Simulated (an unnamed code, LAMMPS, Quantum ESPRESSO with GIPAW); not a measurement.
# What 17O NMR sees in a model silicate glass

The model is a silicate glass of 27 atoms, Si6K6O15, relaxed by DFT.

```
atom       surroundings   further  mean bond (Å)  bridge angle (°)
 O13   bridging Si-O-Si  near 1 K          1.671               133
 O14  non-bridging Si-O  near 3 K          1.602                 -
 O15  non-bridging Si-O  near 4 K          1.591                 -
 O16  non-bridging Si-O  near 3 K          1.611                 -
 O17   bridging Si-O-Si  near 2 K          1.711               123
 O18   bridging Si-O-Si  near 1 K          1.685               123
 O19   bridging Si-O-Si  near 2 K          1.671               166
 O20  non-bridging Si-O  near 4 K          1.582                 -
 O21   bridging Si-O-Si  near 2 K          1.684               158
 O22  non-bridging Si-O  near 4 K          1.591                 -
 O23   bridging Si-O-Si  near 2 K          1.691               130
 O24  non-bridging Si-O  near 4 K          1.582                 -
 O25   bridging Si-O-Si  near 1 K          1.653               175
 O26   bridging Si-O-Si  near 1 K          1.662               145
 O27   bridging Si-O-Si  near 3 K          1.665               136
```

Estimate the calculated NMR parameters of the sites listed (PBE; shieldings by GIPAW, field gradients by a separate PAW run).

σ_iso holds no macroscopic shape term. C_Q is for 17O.

```
atom  σ_iso (ppm)  span (ppm)  C_Q (MHz)   η_Q
 O13        176.4        63.4      -5.32  0.34
 O14        132.4        41.7      -3.52  0.08
 O15        148.1        64.3      -3.05  0.20
 O16        132.3        39.8      -3.64  0.41
 O17        174.5        59.1      -5.72  0.60
 O18        176.7        64.6      -4.73  0.61
 O19        187.1        88.1      -7.13  0.08
 O20        143.0        57.7      -2.48  0.45
 O21        174.3        73.0      -6.99  0.24
 O22        169.1        55.4      -3.75  0.22
 O23        164.4        47.7      -6.05  0.32
 O24        152.5        51.7      -2.50  0.13
 O25        191.6        91.5      -6.99  0.16
 O26        179.0        70.0      -5.97  0.29
 O27        169.7        75.1      -4.98  0.21
```

Non-bridging oxygens have smaller couplings than bridging ones (mean P_Q 3.2 against 6.1 MHz), as their bonds to the modifiers are more ionic. Over the 9 sites of class bridging Si-O-Si, σ_iso rises with the mean bridging angle, by 0.33 ppm for each degree (correlation +0.75). A cell this small, quenched at 20 K/ps, samples local units but gives no reliable shares of them. In tests on four oxide crystals this set-up gave field gradients 4 to 9 % above those of a second PAW code at oxygen, and 6 % below at Al in corundum. The k mesh (2×2×2, shifted) is coarse and was not converged for this cell. The reference line of 17O has a scatter of 5.0 ppm.

Measured cost of this study's runs, whether or not they are used above (PBE, K2Si2O5, 27 atoms, k-mesh 2×2×2), on shared hosts:

| program | run | cutoff | hardware | wall time |
| --- | --- | --- | --- | --- |
| unnamed code | SCF and fields at the nuclei | 420 eV | 8 threads of Arm Neoverse V1 | 6.5 s |

Each time is that of one step. Some steps read the files of earlier runs, which need not all be listed here.

[Logs are printed without paths, hosts, clocks, repeated set-up lines and the standing remarks that a program may print on its own settings, such as how far it seeks lower states.]

[Hosts, paths, dates, database ids (printed as entryN), source tags and the programs' standing remarks are cut or masked in the printed files.]

[Where a shifted k mesh is named, it is that of the shielding runs; field gradients and relaxations by the unnamed code can have run on the unshifted mesh.]

[This study's Quantum ESPRESSO runs used a patched development version (8.0dev).]
